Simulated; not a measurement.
# Ag(100) / 4.5 Å / 2 layers Au(100) / 5.5 Å / Ag(100): current against voltage

How does Ag(100) / 4.5 Å / 2 layers Au(100) / 5.5 Å / Ag(100) conduct as the bias rises, and where does the voltage fall?

Method: plane-wave DFT, PBE, PAW files; density and current solved under bias between two reservoirs (Landauer), atoms on ideal sites; PAW set soft_1.

## 1. Set-up

The cell holds 26 atoms: 24 Ag and 2 Au. Its edges and angles: a = 2.889 Å, b = 2.889 Å, c = 70.979 Å, α = 90.0°, β = 90.0°, γ = 90.0°. It derives from Ag and Au. Regions: left lead, 12 atoms (12 Ag); right lead, 12 atoms (12 Ag); film, 2 atoms (2 Au). Vacuum lies along c.

## 2. With a voltage probe of 50 meV

The density is solved on a 7×7 mesh with one point along the slab's normal, since vacuum closes the cell; the transmission takes a finer 12×12 mesh, because tunnelling weighs small parts of the zone. The current is taken at 300 K, and the energy step of 0.036 eV resolves that Fermi function; the density is filled with the wider smearing of 0.1 eV, which the coarser mesh needs. The outer part of each lead acts as a reservoir. The middle film gets a voltage probe: a level width of 0.05 eV and a Fermi level of its own, at which no net current enters it.

input.yaml reads:

```yaml
crystal:
  lattice:
    - [2.8893797293, 0.0, 0.0]
    - [0.0, 2.8893797293, 0.0]
    - [0.0, 0.0, 70.9793981859]
  atoms:
    - { symbol: Ag, position: [0.0, 0.0, 0.0986201656] }
    - { symbol: Ag, position: [0.5, 0.5, 0.1274045742] }
    - { symbol: Ag, position: [0.0, 0.0, 0.1561889828] }
    - { symbol: Ag, position: [0.5, 0.5, 0.1849733914] }
    - { symbol: Ag, position: [0.0, 0.0, 0.2137578] }
    - { symbol: Ag, position: [0.5, 0.5, 0.2425422086] }
    - { symbol: Ag, position: [0.0, 0.0, 0.2713266172] }
    - { symbol: Ag, position: [0.5, 0.5, 0.3001110258] }
    - { symbol: Ag, position: [0.0, 0.0, 0.3288954344] }
    - { symbol: Ag, position: [0.5, 0.5, 0.357679843] }
    - { symbol: Ag, position: [0.0, 0.0, 0.3864642516] }
    - { symbol: Ag, position: [0.5, 0.5, 0.4152486602] }
    - { symbol: Au, position: [0.0, 0.0, 0.4786473381] }
    - { symbol: Au, position: [0.5, 0.5, 0.5072640668] }
    - { symbol: Ag, position: [0.5, 0.5, 0.5847513398] }
    - { symbol: Ag, position: [0.0, 0.0, 0.6135357484] }
    - { symbol: Ag, position: [0.5, 0.5, 0.642320157] }
    - { symbol: Ag, position: [0.0, 0.0, 0.6711045656] }
    - { symbol: Ag, position: [0.5, 0.5, 0.6998889742] }
    - { symbol: Ag, position: [0.0, 0.0, 0.7286733828] }
    - { symbol: Ag, position: [0.5, 0.5, 0.7574577914] }
    - { symbol: Ag, position: [0.0, 0.0, 0.7862422] }
    - { symbol: Ag, position: [0.5, 0.5, 0.8150266086] }
    - { symbol: Ag, position: [0.0, 0.0, 0.8438110172] }
    - { symbol: Ag, position: [0.5, 0.5, 0.8725954258] }
    - { symbol: Ag, position: [0.0, 0.0, 0.9013798344] }
kpoints:
  mp_grid: { grid: [7, 7, 1] }
hamiltonian:
  xc: pbe
  pseudopotentials: { kind: paw, paw: { folder: soft_1 } }
scf:
  occupations: { method: fermi_dirac, width: 0.1 }
  max_iter: 80
output:
  current_voltage:
    leads: [[5, 7], [19, 21]]
    bias: [0.5]
    kmesh: [12, 12]
    de: 0.036
    electrode_ends: [11, 14]
    voltage_probe: { sites: [12, 13], broadening: 0.05 }
  write_potential: true
  write_density: true
  volumetric_format: npy
```

Launch:

```console
> dft run input.yaml --threads 4 --pin off --max-ram 15360MiB --backend cpu --events-out ev --progress --plain --runs-dir out
```

Numbers of over 12 decimals in the logs are rounded to 6 here.

Output:

```text
Engine: dft, aarch64-unknown-linux-gnu
Pseudopotentials: kind: paw
Pseudopotential: Ag, paw, valence charge 19, recommended cutoff 420 eV (normal), soft_1/Ag.paw
Pseudopotential: Au, paw, valence charge 19, recommended cutoff 420 eV (normal), soft_1/Au.paw
Functional definition: PBE
  parameter kappa = 0.804
  parameter beta = 0.066725
  exchange = pbe_x(kappa = kappa, mu = beta*pi^2/3)
  correlation = pbe_c(beta = beta)
Crystal: 26 atoms, lattice volume = 592.573 Å³
Basis set: ecut = 420 eV, 11505 PW (Γ)
Bands: 297, of which v1, the nominal top of the filled ones, is band 247 counted from 1 (246 counted from 0)
Symmetry: 8 space group operations
Space group: P4mm (ITA 99), of the structure as read, at distance tolerance 8.4e-5 Å
k-points: 10 of 49
Non-local potential: Ag, projectors of the file, l = 0: 3, l = 1: 2, l = 2: 2, l = 3: 1
Non-local potential: Au, projectors of the file, l = 0: 3, l = 1: 2, l = 2: 2, l = 3: 1
PAW form: soft (Blöchl's): semilocal exchange-correlation on the pseudo side does not see the compensation charge
PAW one-centre angular grid: Ag, 590 points (default); XC on 64 Gauss nodes
PAW one-centre angular grid: Au, 590 points (default); XC on 64 Gauss nodes
Initial wavefunctions: pseudopotential atomic-orbital guess
Functional: x = pbe(κ = 0.804, μ = 0.219515), c = pbe(β = 0.066725)
SCF iter   1: F=—  HF=-208480.709265 eV  |F-HF|=—  |Δ(HF+E_count)|=         —  Δρ=5.81e-2  dr2=2.21e1  ethr=3.10e-3  ⟨swp⟩=5.3  Hψ=9595  notcnv=0  defer=187
preconditioner: auto → LDOS  [metal: Δε(μ)=0.086 eV  Ē_g=9.708 eV  σ=0.100 eV  W_gap=0.21  n_scr=198 (ndim 8)  ℏωp=25.8 eV  f_vac=0.229  D(μ)=6.73/eV (n_scr^D=32)  β→1.0]
SCF iter   2: F=—  HF=-208485.666804 eV  |F-HF|=—  |Δ(HF+E_count)|=    4.96e0  Δρ=8.37e-2  dr2=3.42e1  ethr=3.10e-3  ⟨swp⟩=2.7  Hψ=6353  notcnv=0  defer=343
SCF iter   3: F=—  HF=-208475.005241 eV  |F-HF|=—  |Δ(HF+E_count)|=    1.07e1  Δρ=1.44e-2  dr2=8.69e-1  ethr=3.10e-3  ⟨swp⟩=2.5  Hψ=5379  notcnv=0  defer=346
SCF iter   4: F=—  HF=-208474.789132 eV  |F-HF|=—  |Δ(HF+E_count)|=   2.16e-1  Δρ=2.16e-3  dr2=5.74e-2  ethr=1.76e-4  ⟨swp⟩=2.0  Hψ=5624  notcnv=0  defer=344
SCF iter   5: F=—  HF=-208474.779626 eV  |F-HF|=—  |Δ(HF+E_count)|=   9.51e-3  Δρ=6.17e-4  dr2=1.86e-3  ethr=1.16e-5  ⟨swp⟩=2.9  Hψ=5401  notcnv=0  defer=344
SCF iter   6: F=—  HF=-208474.781040 eV  |F-HF|=—  |Δ(HF+E_count)|=   1.41e-3  Δρ=2.07e-4  dr2=3.78e-4  ethr=3.76e-7  ⟨swp⟩=3.0  Hψ=5996  notcnv=0  defer=344
SCF iter   7: F=—  HF=-208474.780984 eV  |F-HF|=—  |Δ(HF+E_count)|=   5.56e-5  Δρ=6.91e-5  dr2=4.24e-5  ethr=7.66e-8  ⟨swp⟩=2.9  Hψ=5637  notcnv=0  defer=344
SCF iter   8: F=—  HF=-208474.780621 eV  |F-HF|=—  |Δ(HF+E_count)|=   3.64e-4  Δρ=1.90e-5  dr2=2.85e-6  ethr=8.57e-9  ⟨swp⟩=2.5  Hψ=5120  notcnv=0  defer=344
SCF iter   9: F=—  HF=-208474.780623 eV  |F-HF|=—  |Δ(HF+E_count)|=   1.92e-6  Δρ=1.09e-5  dr2=8.44e-7  ethr=5.77e-10  ⟨swp⟩=2.4  Hψ=4135  notcnv=0  defer=344
SCF iter  10: F=-208474.780622 eV  HF=-208474.780622 eV  |F-HF|=1.22e-8  |Δ(HF+E_count)|=   1.50e-7  Δρ=3.40e-6  dr2=7.72e-8  ethr=2.02e-11  ⟨swp⟩=12.1  Hψ=15808  notcnv=0
SCF 1 converged in 10 iterations: F = -208474.780622 eV  dr2 = 7.72e-8
  greatest PAW one-centre occupation: 1.001 electrons in one spin orbital (limit 2), on the Ag atom at site 16 (counted from 0), in its partial waves of l = 0
bias +0 V, iteration  1: dr2 5.08e-2 eV, mean Fermi level 11.9783 eV
bias +0 V, iteration  2: dr2 7.36e-3 eV, mean Fermi level 11.9745 eV
bias +0 V, iteration  3: dr2 8.00e-4 eV, mean Fermi level 11.9766 eV
bias +0 V, iteration  4: dr2 7.99e-5 eV, mean Fermi level 11.9772 eV
bias +0 V, iteration  5: dr2 2.29e-6 eV, mean Fermi level 11.9776 eV
bias +0 V, iteration  6: dr2 1.12e-7 eV, mean Fermi level 11.9777 eV
bias +0 V, iteration  7: dr2 1.48e-8 eV, mean Fermi level 11.9777 eV
transmission: 120 of 1176 steps passed
transmission: 238 of 1176 steps passed
[...]
transmission: 1176 of 1176 steps passed
bias +0.5 V, iteration  1: dr2 4.17e1 eV, mean Fermi level 11.9660 eV
bias +0.5 V, iteration  2: dr2 6.87e0 eV, mean Fermi level 11.9603 eV
bias +0.5 V, iteration  3: dr2 2.19e-2 eV, mean Fermi level 11.9611 eV
bias +0.5 V, iteration  4: dr2 1.13e-3 eV, mean Fermi level 11.9603 eV
bias +0.5 V, iteration  5: dr2 1.78e-4 eV, mean Fermi level 11.9606 eV
bias +0.5 V, iteration  6: dr2 1.40e-5 eV, mean Fermi level 11.9607 eV
bias +0.5 V, iteration  7: dr2 8.52e-7 eV, mean Fermi level 11.9607 eV
bias +0.5 V, iteration  8: dr2 9.00e-8 eV, mean Fermi level 11.9608 eV
transmission: 118 of 1176 steps passed
transmission: 236 of 1176 steps passed
[...]
transmission: 1176 of 1176 steps passed
bias +0.5 V, iteration  1: dr2 1.08e-4 eV, mean Fermi level 11.9605 eV
bias +0.5 V, iteration  2: dr2 2.77e-5 eV, mean Fermi level 11.9605 eV
bias +0.5 V, iteration  3: dr2 8.31e-8 eV, mean Fermi level 11.9605 eV
transmission: 118 of 1176 steps passed
transmission: 236 of 1176 steps passed
[...]
transmission: 1176 of 1176 steps passed
bias +0.5 V, iteration  1: dr2 2.88e-5 eV, mean Fermi level 11.9606 eV
bias +0.5 V, iteration  2: dr2 4.04e-6 eV, mean Fermi level 11.9606 eV
bias +0.5 V, iteration  3: dr2 1.27e-8 eV, mean Fermi level 11.9606 eV
transmission: 118 of 1176 steps passed
transmission: 236 of 1176 steps passed
[...]
transmission: 1176 of 1176 steps passed
WARN: The output density's exchange-correlation potential varies sharply where the density is thin. Do not read a vacuum level from v_tot or v_xc, or from such a field of the output density. On a cell that repeats whose density bears no net charge and no dipole along the vacuum's axis use v_es (v_loc + v_h of the components); under efield.dipole_correction with no amplitude use v_es + v_field, which holds any externa [...]
SCF converged after 10 iterations
Free energy (F): -208474.780622 eV
Harris-Foulkes:  -208474.780622 eV  (|F-HF|=1.22e-8)
Internal energy: -208474.580304 eV  (E = F + TS)
E sigma→0 (E₀):  -208474.680463 eV
Entropy (-TS):   -0.200318 eV (-7.705 meV/atom)
Fermi energy:    11.965964 eV
--- Per-component energies (eV) ---
  E_band       = -8769.773492
  E_kinetic    = 12383.051577
  E_local      = -688847.111653  (includes V_loc(G=0)·N_el)
  E_nonlocal   = 958.814041
  E_hartree    = 342443.743011
  E_xc         = -4245.221042
  E_vxc        = -5350.604879  (∫ρ·V_xc dr)
  E_paw        = -114396.055329  (= ΣΔE_a)
  E_vpaw       = -12801.519007  (= ΣTr[D̂ρ^β])
  E_aug_tail   = 0.012292  (compensation charges beyond the density's cutoff)
  E_ewald      = 243228.186800
  E_smearing   = -0.200318  (= −TS)
  E_closure    = 0.000000  (closes the sum)
  Σ components = -208474.780622   (vs F -208474.780622, Δ=0.00e0)
--- Band table (eV; the first three rows and the last of 10) ---
  k-point 0: bands = [... 243 lower, 9.1775, 9.1775, 9.2941, 9.3056, 9.8452, 10.0498, 10.2458, 10.3326, ... 46 higher]
  k-point 1: bands = [... 243 lower, 9.3611, 9.3629, 9.5309, 9.8668, 10.1103, 10.1327, 10.2680, 10.4283, ... 46 higher]
  k-point 2: bands = [... 243 lower, 9.5772, 9.6908, 10.0160, 10.4167, 10.4241, 10.4282, 11.3397, 11.3735, ... 46 higher]
  k-point 9: bands = [... 243 lower, 14.2127, 14.2152, 14.6331, 14.6367, 14.8330, 14.8390, 15.2320, 15.2366, ... 46 higher]
--- Current–voltage curve ---
  leads      : [5, 7] from 7.00 to 29.47 and [19, 21] from 41.51 to 63.98 Å, reservoirs outside 21.30 and 49.68
  electrodes : end at 29.47 and 41.51 Å
  density    : 310 bands, filled at a thermal energy of 1.000e-1 eV; current at 300 K
  bias (V)   current (A)   every other point   every other energy   edges, levels   drop (V)   electrons moved   misfit (meV)   iterations
        +0      0.0000e0            0.0000e0             0.0000e0        0.0000e0     +0.000            0.00e0           91.3   7
      +0.5     5.3270e-7           3.6179e-7            5.3319e-7      1.8046e-12     +0.492           7.07e-3           91.6   14
  At 0 V the conductance is 8.6935e-7 S, 1.0413e13 S/m².
```

Elapsed: 10 min, on 4 threads of Arm Neoverse V1, shared host; peak memory 4.2 GiB.

Numbers from this step:

```yaml
free_energy: -208474.7806 eV
energy_at_zero_smearing: -208474.6805 eV
fermi_energy: 11.97 eV
conductance_at_0_v: 1.04e13 S/m²
conductance_at_0_v_per_cell: 0.01122 G₀
current_at_0p5_v: 5.33e-7 A
voltage_drop_at_0p5_v: 0.4916 V
cell_area: 8.349 Å²
i_v_at_the_lowest_positive_bias_per_cell: 0.01375 G₀
```

Cell area 8.349 Å². Table of current through one cell, I by bias:

```
bias (V)  current through one cell, I (μA)
   0.000                                 0
   0.500                             0.533
```

Curves for up to five of the biases; the window between the two Fermi levels is ±V/2. The transmission per spin, zone mean by energy, zero at the mean Fermi level; read off at these points:

```
energy (eV)      0 V    0.5 V
     -0.540        -  0.00555
     -0.504        -  0.00636
     -0.432        -  0.00977
     -0.396        -   0.0114
     -0.324        -   0.0125
     -0.288  0.00787   0.0124
     -0.216  0.00539   0.0141
     -0.180  0.00483   0.0136
     -0.144  0.00457   0.0112
     -0.072  0.00478  0.00713
     -0.036  0.00531  0.00611
      0.000  0.00635  0.00553
      0.036  0.00813  0.00526
      0.072   0.0105  0.00528
      0.108   0.0118  0.00558
      0.144   0.0112  0.00624
      0.180   0.0105  0.00750
      0.216   0.0105  0.00965
      0.288  0.00964   0.0136
      0.324        -   0.0128
      0.396        -   0.0122
      0.432        -   0.0119
      0.504        -   0.0108
      0.540        -   0.0116
```

Table of open channels of the leads at 0 V, zone mean by energy, zero at the Fermi level:

```
energy (eV)  channels left  channels right
     -0.288          0.868           0.868
     -0.252          0.924           0.924
     -0.216          0.924           0.924
     -0.180          0.924           0.924
     -0.144          0.924           0.924
     -0.108          0.924           0.924
     -0.072          0.924           0.924
     -0.036          0.868           0.868
      0.000          0.896           0.896
      0.036          0.896           0.896
      0.072          0.896           0.896
      0.108          0.896           0.896
      0.144          0.951           0.951
      0.180          0.951           0.951
      0.216          0.951           0.951
      0.252          0.951           0.951
      0.288          0.951           0.951
```

Table of Hartree potential energy less that at 0 V, planar mean, 0.5 V by z:

```
z (Å)  Hartree potential energy less that at 0 V, planar mean, 0.5 V (eV)
  0.0                                                              -0.016
  2.5                                                              0.0989
  5.0                                                               0.207
  7.5                                                               0.232
 10.0                                                               0.231
 12.5                                                               0.231
 15.0                                                               0.231
 17.5                                                               0.230
 20.0                                                               0.229
 22.5                                                               0.229
 25.0                                                               0.230
 27.5                                                               0.229
 30.0                                                               0.230
 32.5                                                               0.177
 35.0                                                               0.168
 37.5                                                               0.129
 40.0                                                              -0.213
 42.5                                                              -0.259
 45.0                                                              -0.263
 47.5                                                              -0.263
 50.0                                                              -0.262
 52.5                                                              -0.262
 55.0                                                              -0.266
 57.5                                                              -0.267
 60.0                                                              -0.267
 62.5                                                              -0.268
 65.0                                                              -0.266
 67.5                                                              -0.176
 70.0                                                             -0.0611
```

The biased cycles converged, and the potential of a lead differs from one period to the next by at most 92 meV, more than the few hundredths of an eV wanted.

By hand: at 0.5 V the transmission averages 0.00815 per spin between −V/2 and V/2, so I ≈ G0 T V = 7.748×10⁻⁵ S × 0.00815 × 0.5 V = 3.2e-7 A, against 5.3e-7 A from the program's sum. The listed transmission is the coherent part alone; the rest of the current passes by way of the voltage probe.

[end of part 1 of 2]

[Logs are printed without paths, hosts, clocks, repeated set-up lines and the standing remarks that a program may print on its own settings, such as how far it seeks lower states.]

[Hosts, paths, dates, database ids (printed as entryN), source tags and the programs' standing remarks are cut or masked in the printed files.]
